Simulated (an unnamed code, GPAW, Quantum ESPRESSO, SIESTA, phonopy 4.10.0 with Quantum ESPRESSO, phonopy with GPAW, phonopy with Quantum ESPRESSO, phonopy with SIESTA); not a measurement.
# LiOs (Pm-3m): modes at Γ in several programs

Is this structure of LiOs (Pm-3m) stable at the zone centre, and do the programs agree?

Main program and level: Quantum ESPRESSO 7.5; DFT LDA, scalar-relativistic, plane waves, JTH PAW pseudopotentials (first level).

The structure was built from a prototype and need not be the compound's stable phase.

## 1. The starting structure

The structure is cubic, space group Pm-3m (No. 221). Conventional cell: a = 3.219 Å, b = 3.219 Å, c = 3.219 Å, α = 90.00°, β = 90.00°, γ = 90.00°. Nearest to Li lie 8 Os at 2.79 Å. Nearest to Os lie 8 Li at 2.79 Å. Farther neighbours are not listed.

As a file:

```cif
data_structure
_symmetry_space_group_name_H-M 'P 1'
_symmetry_Int_Tables_number 1
_cell_length_a 3.2187
_cell_length_b 3.2187
_cell_length_c 3.2187
_cell_angle_alpha 90.000
_cell_angle_beta 90.000
_cell_angle_gamma 90.000
_cell_volume 33.34
loop_
_atom_site_label
_atom_site_type_symbol
_atom_site_fract_x
_atom_site_fract_y
_atom_site_fract_z
_atom_site_occupancy
Li1 Li 0.00000 0.00000 0.00000 1
Os2 Os 0.50000 0.50000 0.50000 1
```

## 2. A probe with smearing

A cheap run with smearing and empty bands tells whether the crystal has a gap, which sets the smearing width and the k meshes later on.

This step: DFT LDA, scalar-relativistic, plane waves, PAW; PAW set soft_1 (unnamed code).

Contents of input.yaml:

```yaml
crystal:
  lattice:
    - [3.21867337, 0.0, 0.0]
    - [0.0, 3.21867337, 0.0]
    - [0.0, 0.0, 3.21867337]
  atoms:
    - { symbol: Li, position: [0.0, 0.0, 0.0] }
    - { symbol: Os, position: [0.5, 0.5, 0.5] }
kpoints:
  mp_grid: { grid: [6, 6, 6] }
hamiltonian:
  xc: lda
  pseudopotentials: { kind: paw, paw: { folder: soft_1 }, xc_functional: pbe }
scf:
  occupations: { method: gaussian, width: 0.1 }
output:
  forces: true
  stress: true
  eigenvalues: true
```

Started as:

```sh
$ dft run input.yaml --threads 4 --pin off --max-ram 9216MiB --backend cpu --events-out ev --progress --plain --runs-dir out
```

Numbers of over 12 decimals in the logs are rounded to 6 here.

Output:

```text
Engine: dft, aarch64-unknown-linux-gnu
Pseudopotentials: kind: paw
Pseudopotential: Li, paw, valence charge 3, recommended cutoff 420 eV (normal), soft_1/Li.paw
Pseudopotential: Os, paw, valence charge 16, recommended cutoff 420 eV (normal), soft_1/Os.paw
Functional definition: SPW92
  exchange = slater_x
  correlation = pw_c
Crystal: 2 atoms, lattice volume = 33.345 Å³
Basis set: ecut = 420 eV, 619 PW (Γ)
Bands: 14, of which v1, the nominal top of the filled ones, is band 10 counted from 1 (9 counted from 0)
Symmetry: 48 space group operations
Space group: Pm-3m (ITA 221), of the structure as read, at distance tolerance 3.2e-5 Å
k-points: 20 of 216
Non-local potential: Li, projectors of the file, l = 0: 3, l = 1: 2, l = 2: 1
Non-local potential: Os, projectors of the file, l = 0: 3, l = 1: 2, l = 2: 2, l = 3: 1
PAW form: soft (Blöchl's): semilocal exchange-correlation on the pseudo side does not see the compensation charge
[...]
E_ewald      = -1854.091460
  E_core_change = 0.362823  (= ΣΔE_core)
  E_smearing   = -0.033316  (= −TS)
  E_closure    = -0.000000  (closes the sum)
  Σ components = -11318.086740   (vs F -11318.086740, Δ=0.00e0)
--- Forces (eV/Å), atoms counted from 1 ---
  atom   1  Li    -0.00000000     0.00000000     0.00000000
  atom   2  Os     0.00000000     0.00000000     0.00000000
  max |Σ_I F_I| component: 1.88e-29 eV/Å
--- Stress (GPa, compression-positive) ---
      -28.138373      -0.000000       0.000000
       -0.000000     -28.138373       0.000000
        0.000000       0.000000     -28.138373
  P = ⅓ Tr σ = -28.1384 GPa (-281.384 kbar)
--- Band table (eV; the first three rows and the last of 20) ---
  k-point 0: bands = [... 6 lower, 7.4329, 7.4329, 10.4771, 10.4771, 10.4771, 17.4066, 17.4066, 17.4066]
  k-point 1: bands = [... 6 lower, 7.5234, 7.7033, 10.0935, 10.0935, 10.5077, 15.9545, 18.2410, 18.2410]
  k-point 2: bands = [... 6 lower, 7.7137, 8.5805, 9.4641, 9.4641, 10.5696, 13.5277, 20.2383, 20.2383]
  k-point 19: bands = [... 6 lower, 7.2691, 7.2691, 11.4919, 11.4919, 15.2270, 15.2270, 15.2270, 16.8695]
[key lines of the parts left out:]
SCF converged after 7 iterations
Free energy (F): -11318.086740 eV
Fermi energy:    9.825238 eV
```

Elapsed: 0.33 s, on 4 threads of Arm Neoverse V2, shared host; peak memory 0.26 GiB.

Numbers from this step:

* pressure: -28.14 GPa
* volume per atom: 16.67 Å³
* gap on the k-mesh: 0 eV

No gap opens on this mesh, so smearing is kept; the start stands at -28 GPa.

## 3. The level's own cell, Quantum ESPRESSO LDA

A level has its own equilibrium cell, which is sought here; levels that aren't relaxed below take the first one's cell. Plane waves with JTH PAW potentials: the basis doesn't move with the atoms and converges with the cutoff.

This step: DFT LDA, scalar-relativistic, plane waves, JTH PAW pseudopotentials (Quantum ESPRESSO 7.5).

Contents of relax.py:

```python
import os
import numpy as np
from ase.io import read, write
from ase.calculators.espresso import Espresso, EspressoProfile
from ase.constraints import FixSymmetry
from ase.optimize import BFGS
from ase.filters import FrechetCellFilter

def calculator(label):
    return Espresso(profile=EspressoProfile(command='mpirun -n 4 pw.x -nk 4', pseudo_dir=os.path.abspath('pseudo')), directory=label,
                    pseudopotentials={'Li': 'Li.upf', 'Os': 'Os.upf'}, kpts=(14, 14, 14),
                    input_data=dict(ecutwfc=68.0, ecutrho=340.0, occupations='smearing', smearing='fd', degauss=0.00735, conv_thr=1e-10,
                                    mixing_beta=0.7, electron_maxstep=200, tprnfor=True, tstress=True, disk_io='none'))

atoms = read('POSCAR')
atoms.set_constraint(FixSymmetry(atoms, symprec=1e-3))
atoms.calc = calculator('relax')
opt = BFGS(FrechetCellFilter(atoms), trajectory='relax.traj')
if not opt.run(fmax=0.002, steps=80):
    raise RuntimeError('relaxation not converged')
print('cell', atoms.cell.cellpar().round(4), 'volume per atom', round(atoms.get_volume() / len(atoms), 4))
```

Contents of POSCAR:

```
Li Os
 1.0000000000000000
     3.2186733699999999    0.0000000000000000    0.0000000000000000
     0.0000000000000000    3.2186733699999999    0.0000000000000000
     0.0000000000000000    0.0000000000000000    3.2186733699999999
 Li  Os 
   1   1
Direct
  0.0000000000000000  0.0000000000000000  0.0000000000000000
  0.5000000000000000  0.5000000000000000  0.5000000000000000
```

Started as:

```sh
$ python relax.py
```

Output:

```text
[clock times left out]
Step          Energy          fmax
BFGS:    0    -9425.622845        2.950262
BFGS:    1    -9425.981054        2.704854
BFGS:    2    -9427.003925        0.320339
BFGS:    3    -9427.009221        0.197806
BFGS:    4    -9427.012149        0.006677
BFGS:    5    -9427.012152        0.000114
cell [ 2.8276  2.8276  2.8276 90.     90.     90.    ] volume per atom 11.3036
```

The steps of the relaxation:

```
step  energy less that of the first step (eV)  volume (Å³)
   1                                   0.0000        33.34
   2                                  -0.3582        31.30
   3                                  -1.3811        23.19
   4                                  -1.3864        22.27
   5                                  -1.3893        22.62
   6                                  -1.3893        22.61
```

```
     cell as run  before  after   change
           a (Å)   3.219  2.828  -12.2 %
           b (Å)   3.219  2.828  -12.2 %
           c (Å)   3.219  2.828  -12.2 %
volume (Å³/atom)   16.67  11.30  -32.2 %
```

Final coordinates:

```cif
data_structure
_symmetry_space_group_name_H-M 'P 1'
_symmetry_Int_Tables_number 1
_cell_length_a 2.8276
_cell_length_b 2.8276
_cell_length_c 2.8276
_cell_angle_alpha 90.000
_cell_angle_beta 90.000
_cell_angle_gamma 90.000
_cell_volume 22.61
loop_
_atom_site_label
_atom_site_type_symbol
_atom_site_fract_x
_atom_site_fract_y
_atom_site_fract_z
_atom_site_occupancy
Li1 Li 0.00000 0.00000 0.00000 1
Os2 Os 0.50000 0.50000 0.50000 1
```

Worked out from the results:

| Quantity | Value |
| --- | --- |
| volume per atom | 11.30 Å³ |

The cutoff is raised for this step, since the stress converges more slowly than the forces and a low one would shrink the cell.

## 4. Forces on displaced atoms, Quantum ESPRESSO LDA (own cell)

At the zone centre all cells move alike, so single atoms of the unit cell are moved, by 0.02 Å along the few directions that symmetry leaves unlike.

Contents of forces.py:

```python
import os
import numpy as np
from ase.io import read, write
from ase.calculators.espresso import Espresso, EspressoProfile
from glob import glob

def calculator(label):
    return Espresso(profile=EspressoProfile(command='mpirun -n 4 pw.x -nk 4', pseudo_dir=os.path.abspath('pseudo')), directory=label,
                    pseudopotentials={'Li': 'Li.upf', 'Os': 'Os.upf'}, kpts=(14, 14, 14),
                    input_data=dict(ecutwfc=50.0, ecutrho=250.0, occupations='smearing', smearing='fd', degauss=0.00735, conv_thr=1e-10,
                                    mixing_beta=0.7, electron_maxstep=200, tprnfor=True, tstress=False, disk_io='none'))

forces = []
for name in sorted(glob('POSCAR-*')):
    atoms = read(name, format='vasp')
    atoms.calc = calculator(name.replace('POSCAR', 'disp'))
    forces.append(atoms.get_forces())
    print(name, 'energy', round(atoms.get_potential_energy(), 6), 'eV  largest force', round(float(abs(forces[-1]).max()), 5), 'eV/A', flush=True)
np.save('forces.npy', np.array(forces))
```

Contents of POSCAR:

```
Li Os
 1.0000000000000000
     2.8275849000000006    0.0000000000000000    0.0000000000000000
     0.0000000000000000    2.8275849000000006    0.0000000000000000
     0.0000000000000000    0.0000000000000000    2.8275849000000006
 Li  Os 
   1   1
Direct
  0.0000000000000000  0.0000000000000000  0.0000000000000000
  0.5000000000000000  0.5000000000000000  0.5000000000000000
```

Contents of displace.py:

```python
import phonopy
from phonopy.interface.calculator import read_crystal_structure, write_supercells_with_displacements

cell, info = read_crystal_structure('POSCAR', interface_mode='vasp')
ph = phonopy.Phonopy(cell, supercell_matrix=[1, 1, 1], primitive_matrix='P')
ph.generate_displacements(distance=0.02)
write_supercells_with_displacements('vasp', ph.supercell, ph.supercells_with_displacements)
ph.save('phonopy_disp.yaml')
print(len(ph.supercells_with_displacements), 'displaced supercells of', len(ph.supercell), 'atoms')
```

Started as:

```sh
$ python displace.py
$ python forces.py
```

Output:

```text
POSCAR-001 energy -9427.005674 eV  largest force 0.1617 eV/A
POSCAR-002 energy -9427.005673 eV  largest force 0.16173 eV/A
```

Hardware: 4 MPI ranks.

The largest force component is 0.16 eV/Å. The forces are taken at 50 Ry, well under the cutoff of the relaxation, so they carry a larger basis error.

## 5. Force constants by phonopy, Quantum ESPRESSO LDA (own cell)

Forces over shifts give the constants, symmetry fills in the rest, and the drift of the forces is removed so that the acoustic modes vanish at Γ.

Contents of phonons.py:

```python
import numpy as np
import phonopy

ph = phonopy.load('phonopy_disp.yaml', produce_fc=False, is_nac=False)
f = np.load('forces.npy')
ph.forces = f - f.mean(axis=1, keepdims=True)
ph.produce_force_constants()
ph.symmetrize_force_constants()
ph.run_qpoints([[0, 0, 0]])
print('THz', np.round(ph.qpoints.frequencies[0], 3))
ph.set_irreps([0, 0, 0], degeneracy_tolerance=0.05)
ph.show_irreps()
```

Started as:

```sh
$ python phonons.py
```

Output:

```text
THz [-0.     0.     0.    17.178 17.178 17.178]

-------------------------------
  Irreducible representations
-------------------------------
q-point: [0. 0. 0.]
Point group: m-3m
Point group at q-point: m-3m

Original rotation matrices:

     1         2         3         4         5         6
 --------  --------  --------  --------  --------  --------
  1  0  0  -1  0  0   0 -1  0   0  1  0  -1  0  0   1  0  0
  0  1  0   0 -1  0   1  0  0  -1  0  0   0 -1  0   0  1  0
  0  0  1   0  0 -1   0  0  1   0  0 -1   0  0  1   0  0 -1

     7         8         9        10        11        12
 --------  --------  --------  --------  --------  --------
  0  1  0   0 -1  0   1  0  0  -1  0  0   0 -1  0   0  1  0
 -1  0  0   1  0  0   0 -1  0   0  1  0  -1  0  0   1  0  0
  0  0  1   0  0 -1   0  0 -1   0  0  1   0  0 -1   0  0  1

    13        14        15        16        17        18
 --------  --------  --------  --------  --------  --------
 -1  0  0   1  0  0   0  1  0   0 -1  0   0  0  1   0  0 -1
  0  1  0   0 -1  0   1  0  0  -1  0  0   1  0  0  -1  0  0
  0  0 -1   0  0  1   0  0 -1   0  0  1   0  1  0   0 -1  0

    19        20        21        22        23        24
 --------  --------  --------  --------  --------  --------
  0  0  1   0  0 -1   0  0  1   0  0 -1   0  0  1   0  0 -1
  0 -1  0   0  1  0  -1  0  0   1  0  0   0  1  0   0 -1  0
  1  0  0  -1  0  0   0 -1  0   0  1  0  -1  0  0   1  0  0

    25        26        27        28        29        30
 --------  --------  --------  --------  --------  --------
  0  0 -1   0  0  1   0  0 -1   0  0  1   0  0 -1   0  0  1
  1  0  0  -1  0  0   0 -1  0   0  1  0  -1  0  0   1  0  0
  0 -1  0   0  1  0  -1  0  0   1  0  0   0  1  0   0 -1  0

    31        32        33        34        35        36
 --------  --------  --------  --------  --------  --------
  0  0 -1   0  0  1   0  1  0   0 -1  0   1  0  0  -1  0  0
[...]
37        38        39        40        41        42
 --------  --------  --------  --------  --------  --------
[...]
43        44        45        46        47        48
 --------  --------  --------  --------  --------  --------
[...]
Transformation matrix:

 1.000  0.000  0.000
 0.000  1.000  0.000
 0.000  0.000  1.000

Rotation matrices after transformation matrix:

     E         i        C4        S4       C4^2       sgh
 --------  --------  --------  --------  --------  --------
[...]
C4        S4       C4^2       sgh       C2        sgd
 --------  --------  --------  --------  --------  --------
[...]
C4^2       sgh       C2        sgd       C3        S6
 --------  --------  --------  --------  --------  --------
[...]
C2        sgd       C3        S6        C4        S4
 --------  --------  --------  --------  --------  --------
[...]
C3        S6        C2        sgd       C3        S6
 --------  --------  --------  --------  --------  --------
[...]
C4        S4        C3        S6        C4        S4
 --------  --------  --------  --------  --------  --------
[...]
0  1  0   0 -1  0   0  0  1   0  0 -1   0  0  1   0  0 -1
  1  0  0  -1  0  0   1  0  0  -1  0  0   0 -1  0   0  1  0

    C3        S6        C2        sgd       C3        S6
 --------  --------  --------  --------  --------  --------
  0 -1  0   0  1  0  -1  0  0   1  0  0   0 -1  0   0  1  0
  0  0  1   0  0 -1   0  0  1   0  0 -1   0  0 -1   0  0  1
 -1  0  0   1  0  0   0  1  0   0 -1  0   1  0  0  -1  0  0

    C2        sgd       C3        S6        C4        S4
 --------  --------  --------  --------  --------  --------
 -1  0  0   1  0  0   0  1  0   0 -1  0   1  0  0  -1  0  0
  0  0 -1   0  0  1   0  0 -1   0  0  1   0  0 -1   0  0  1
  0 -1  0   0  1  0  -1  0  0   1  0  0   0  1  0   0 -1  0

Character table:

  1 (  -0.000): T1u
    ( 3,   0.0) ( 3, 180.0) ( 1,   0.0) ( 1, 180.0) ( 1, 180.0) ( 1,   0.0)
    ( 1,   0.0) ( 1, 180.0) ( 1, 180.0) ( 1,   0.0) ( 1, 180.0) ( 1,   0.0)
    ( 1, 180.0) ( 1,   0.0) ( 1, 180.0) ( 1,   0.0) ( 0,   0.0) ( 0,   0.0)
    ( 1, 180.0) ( 1,   0.0) ( 0,   0.0) ( 0,   0.0) ( 1,   0.0) ( 1, 180.0)
    ( 0,   0.0) ( 0,   0.0) ( 1, 180.0) ( 1,   0.0) ( 0,   0.0) ( 0,   0.0)
    ( 1,   0.0) ( 1, 180.0) ( 0,   0.0) ( 0,   0.0) ( 1,   0.0) ( 1, 180.0)
    ( 0,   0.0) ( 0,   0.0) ( 1, 180.0) ( 1,   0.0) ( 0,   0.0) ( 0,   0.0)
    ( 1, 180.0) ( 1,   0.0) ( 0,   0.0) ( 0,   0.0) ( 1,   0.0) ( 1, 180.0)

  4 (  17.178): T1u
    ( 3,   0.0) ( 3, 180.0) ( 1,   0.0) ( 1, 180.0) ( 1, 180.0) ( 1,   0.0)
    ( 1,   0.0) ( 1, 180.0) ( 1, 180.0) ( 1,   0.0) ( 1, 180.0) ( 1,   0.0)
    ( 1, 180.0) ( 1,   0.0) ( 1, 180.0) ( 1,   0.0) ( 0,   0.0) ( 0,   0.0)
    ( 1, 180.0) ( 1,   0.0) ( 0,   0.0) ( 0,   0.0) ( 1,   0.0) ( 1, 180.0)
    ( 0,   0.0) ( 0,   0.0) ( 1, 180.0) ( 1,   0.0) ( 0,   0.0) ( 0,   0.0)
    ( 1,   0.0) ( 1, 180.0) ( 0,   0.0) ( 0,   0.0) ( 1,   0.0) ( 1, 180.0)
    ( 0,   0.0) ( 0,   0.0) ( 1, 180.0) ( 1,   0.0) ( 0,   0.0) ( 0,   0.0)
    ( 1, 180.0) ( 1,   0.0) ( 0,   0.0) ( 0,   0.0) ( 1,   0.0) ( 1, 180.0)
```

Numbers from this step:

```yaml
highest_optical_zone_centre_mode_no_lo_to_term: 573.0 cm⁻¹
lowest_optical_zone_centre_mode: 573.0 cm⁻¹
```

No LO-TO term; unit eigenvectors of the mass-weighted matrix. The modes at Γ (shares of kinetic energy by element, %):

```
mode  frequency (cm⁻¹)  symmetry  Li %  Os %
   1               0.0       T1u     4    96
   2               0.0       T1u     4    96
   3               0.0       T1u     4    96
   4             573.0       T1u    96     4
   5             573.0       T1u    96     4
   6             573.0       T1u    96     4
```

Displacements in mode 4 (573.0 cm⁻¹), the largest set to 1:
```
Li1  0.00  0.00  1.00
Os2  0.00  0.00 -0.04
```

The lowest optical mode at Γ lies at 573 cm⁻¹.

## 6. Forces on displaced atoms, GPAW LDA

Plane waves don't move with the atoms and converge with the cutoff; the PAW setups add fixed atomic parts.

This step: DFT LDA, scalar-relativistic, plane waves, GPAW PAW setups (GPAW 26.7.0).

Contents of forces.py:

```python
import os
import numpy as np
from ase.io import read, write
from gpaw import GPAW, PW, FermiDirac
from glob import glob
from ase.parallel import parprint, world

def calculator(label):
    return GPAW(mode=PW(650), xc='LDA', kpts={'size': (14, 14, 14), 'gamma': True}, occupations=FermiDirac(0.1),
                convergence={'forces': 1e-4, 'density': 1e-7}, maxiter=200, txt=label + '.txt')

forces = []
for name in sorted(glob('POSCAR-*')):
    atoms = read(name, format='vasp')
    atoms.calc = calculator(name.replace('POSCAR', 'disp'))
    forces.append(atoms.get_forces())
    parprint(name, 'energy', round(atoms.get_potential_energy(), 6), 'eV  largest force', round(float(abs(forces[-1]).max()), 5), 'eV/A', flush=True)
if world.rank == 0:
    np.save('forces.npy', np.array(forces))
```

POSCAR is that of step 4.

displace.py is that of step 4.

Started as:

```sh
$ python displace.py
$ mpirun -n 4 gpaw python forces.py
```

Output:

```text
POSCAR-001 energy -12.988855 eV  largest force 0.16747 eV/A
POSCAR-002 energy -12.988855 eV  largest force 0.16747 eV/A
```

Worked out from the results:

```yaml
net_force_left_over_by_displaced_cell: 0, 0 eV/Å
```

The largest force component is 0.17 eV/Å.

(Continued in part 2 of 2.)

[Host names and launcher messages were left out of these logs when they were recorded.]

[Logs are printed without paths, hosts, clocks, repeated set-up lines and the standing remarks that a program may print on its own settings, such as how far it seeks lower states.]

[Hosts, paths, dates, database ids (printed as entryN), source tags and the programs' standing remarks are cut or masked in the printed files.]
